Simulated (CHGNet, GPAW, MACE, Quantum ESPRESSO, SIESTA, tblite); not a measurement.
# GPAW runs on random wurtzite alloy of AlN and GaN (72 atoms), part 2 of 2

Wanted: GPAW inputs and outputs for random wurtzite alloy of AlN and GaN (72 atoms), checked against a plane-wave reference.

Program: GPAW 26.7.0; the method stands at each step. Banners, paths, timers and routine set-up lines are dropped from the logs unmarked, and long logs keep their key lines alone; longer cuts are marked.

So far. Step 3 (PBE, LCAO dzp, h 0.18 Å, other mixer settings): Against the first run (37 %), the force difference from the reference is 37 % (15 SCF steps against 10): another solver or mixer reaches the same state. Step 4 (RPBE, LCAO dzp, h 0.18 Å): Against the first run (37 %), the force difference from the reference is 39 %; the model has changed, so this is no error of the program alone.

## 5. PBE, LCAO sz(dzp), h 0.18 Å

Method: Kohn-Sham DFT, PBE, PAW, atomic orbitals (sz(dzp)).

Input file run.py:

```python
import numpy as np
from ase.io import read
from gpaw import GPAW, FermiDirac

atoms = read("structure.xyz")
atoms.calc = GPAW(
    mode="lcao",
    basis="sz(dzp)",
    h=0.18,
    xc="PBE",
    kpts={"size": (1, 1, 1), "gamma": True},
    occupations=FermiDirac(0.05),
    maxiter=200,
    symmetry={"point_group": False},
    txt="gpaw.txt",
)
energy = atoms.get_potential_energy(force_consistent=True)
forces = atoms.get_forces()
print(f"energy {energy:.6f} eV")
print("forces (eV/A)")
for i, (a, f) in enumerate(zip(atoms, forces)):
    print(f"{i:4d} {a.symbol:2s} {f[0]:10.5f} {f[1]:10.5f} {f[2]:10.5f}")
print(f"Fermi level {atoms.calc.get_fermi_level():.4f} eV")
for k in range(len(atoms.calc.get_ibz_k_points())):
    for s in range(atoms.calc.get_number_of_spins()):
        e = atoms.calc.get_eigenvalues(kpt=k, spin=s)
        n = np.searchsorted(e, atoms.calc.get_fermi_level())
        print(f"k {k} spin {s} levels about the Fermi level:", np.round(e[max(n - 6, 0):n], 4).tolist(), "|", np.round(e[n:n + 6], 4).tolist())
```

Input file structure.xyz:

```xyz
72
Lattice="9.50940 0.00000 0.00000 -4.75470 8.23538 0.00000 0.00000 0.00000 10.26840" Properties=species:S:1:pos:R:3 pbc="T T T"
[... 72 atom lines left out: the same atoms as in the first run ...]
```

Started as:

```sh
$ OMP_NUM_THREADS=1 python run.py > output.txt
```

What it wrote:

```text
energy -393.912631 eV
forces (eV/A)
   0 Ga    0.27036   -1.12472   -1.26101
   1 N     0.33511    0.81203    0.88887
   2 Al    1.77131    0.16561   -0.65287
   3 N    -3.16986    2.26769    2.58379
   4 Ga    0.22680   -5.89717   -2.31369
   5 N    -0.46477    3.64774    3.66487
[...]
69 N     0.21016    0.50622    0.89620
  70 Ga    0.80370    1.23539    0.46518
  71 N     0.82905    0.01105   -0.08484
Fermi level 8.2463 eV
k 0 spin 0 levels about the Fermi level: [6.5157, 6.5488, 6.644, 6.9857, 7.066, 7.101] | [9.3932, 11.57, 11.7553, 11.8923, 12.1585, 12.1778]
```

gpaw.txt:

```text
Input parameters:
  mode=LCAO(),
  basis={'default': 'sz(dzp)'},
  h=0.18,
  kpts=MonkhorstPack(size=(1, 1, 1), gamma=True),
  maxiter=200,
  occupations=Occupations(name='fermi-dirac', width=0.05, fixmagmom=False),
[... lines left out ...]
  Fermi-Dirac:
[... lines left out ...]
convergence criteria:
- Maximum [total energy] change in last 3 cyles: 0.0005 eV / valence electron
[... lines left out ...]
Converged in 9 steps
[... lines left out ...]
  Free energy:    -393.912631
[... lines left out ...]
Fermi level: 8.246
[... lines left out ...]
|        ... |               |           |
|        176 |        14.716 |     0.000 |
Gap: 2.292 eV
Transition (v -> c):
  (s=0, k=0, n=143, [0.00, 0.00, 0.00]) -> (s=0, k=0, n=144, [0.00, 0.00, 0.00])
No difference between direct/indirect transitions
```

Compared with the plane-wave run:

| Item | Value |
| --- | --- |
| r.m.s. force component | 2.153 eV/Å |
| r.m.s. difference of force components | 733 meV/Å |
| longest difference of force vectors | 2944 meV/Å |
| force difference over r.m.s. force | 50.38 % |
| slope of forces against the reference's | 1.468 |
| correlation of force components | 0.9921 |
| gap (highest filled to lowest empty level) | 2.292 eV |
| gap difference | 0.0559 eV |

This is a coarse setting, run to see what it loses.

Against the first run (37 %), the force difference from the reference is 50 %, with 288 basis functions against 936: the smaller basis costs accuracy.

## 6. The ladder

Differences are against the plane-wave reference, forces as r.m.s. over components; share is that over the reference's r.m.s. force, slope the least-squares factor from reference forces to these. Total energies of different programs have different zeros and aren't compared.

| run | Δ force, r.m.s. (meV/Å) | share (%) | slope | Δ gap (eV) | cores | CPU time | memory (GiB) |
| --- | --- | --- | --- | --- | --- | --- | --- |
| reference | - | - | - | - | 1 | 28 min | 3.2 |
| GPAW PBE, LCAO dzp, h 0.18 Å | 545 | 37.4 | 1.329 | -0.0212 | 1 | - | - |
| GPAW PBE, LCAO dzp, h 0.18 Å, other mixer settings | 545 | 37.5 | 1.329 | -0.0213 | 2 | - | - |
| GPAW RPBE, LCAO dzp, h 0.18 Å | 573 | 39.4 | 1.347 | -0.0019 | 1 | - | - |
| GPAW PBE, LCAO sz(dzp), h 0.18 Å (coarse) | 733 | 50.4 | 1.468 | 0.0559 | 1 | - | - |

Rows marked coarse were listed beforehand as settings not expected to be converged; some can still land near the reference.

CPU time is summed over cores on a shared host, where runs went side by side, so it is rough. Memory under MPI is the largest rank's times the ranks.

Within one program, basis, potentials and functional, energies share a zero. Each run against its twin at the usual cutoff or grid and solver:

| run | twin | Δ energy (meV/atom) | Δ force, r.m.s. (meV/Å) |
| --- | --- | --- | --- |
| GPAW PBE, LCAO dzp, h 0.18 Å, other mixer settings | LCAO dzp, h 0.18 Å | 0 | 1.75 |

Further runs of this program without a result: GPAW PBE, LCAO szp(dzp), h 0.18 Å (cut off at its time limit).

## 7. What came out

- nearest in forces: a tie at 37 % of 2 runs: GPAW PBE, LCAO dzp, h 0.18 Å; GPAW PBE, LCAO dzp, h 0.18 Å, other mixer settings

The PBE runs in local orbitals, coarse settings apart, differ by 37 % in each run; basis, grid and potentials can all enter. Rows with another functional or a dispersion term differ by 39 % (GPAW RPBE, LCAO dzp, h 0.18 Å), which mixes the change of model with differences of basis and potentials. Runs with settings chosen to be coarse differ by 50 % (GPAW PBE, LCAO sz(dzp), h 0.18 Å), their programs' other errors included. GPAW PBE, LCAO dzp, h 0.18 Å is among the nearest, at 37 %. GPAW PBE, LCAO sz(dzp), h 0.18 Å stiffens the forces by a factor of 1.47 while following their directions (correlation 0.992); the slopes of the 4 GPAW runs lie between 1.33 and 1.47. At the same functional, gaps differ from the reference's 2.24 eV by between -0.02 and +0.06 eV. These are spacings on the run's k-points, which needn't hold the band edges. The potentials hold different valence shells: 558 electrons in the reference, 288 in GPAW; this bears on differences. GPAW's setups keep the filled d shell of Ga in the core. GPAW's Ga setup keeps the 3d shell in the core. The reference's stress is far from hydrostatic: its diagonal is 9.3, 9.6, 5.2 GPa, compression counted positive. The host structure and its lattice constant were typed by rule, without a check against the phase diagram. The reference's pressure of 8.1 GPa belongs to a cell and atoms that aren't relaxed at this level. The electronic-structure runs sample only Γ, in a cell whose shortest periodic width is 8 Å.

[Also dropped from logs without a mark: logging warnings of Python, and SIESTA's first energy breakdown and zero terms.]

[Logs are printed without paths, hosts, clocks, repeated set-up lines and the standing remarks that a program may print on its own settings, such as how far it seeks lower states.]

[Hosts, paths, dates, database ids (printed as entryN), source tags and the programs' standing remarks are cut or masked in the printed files.]

[This study's Quantum ESPRESSO runs used version 7.5.]
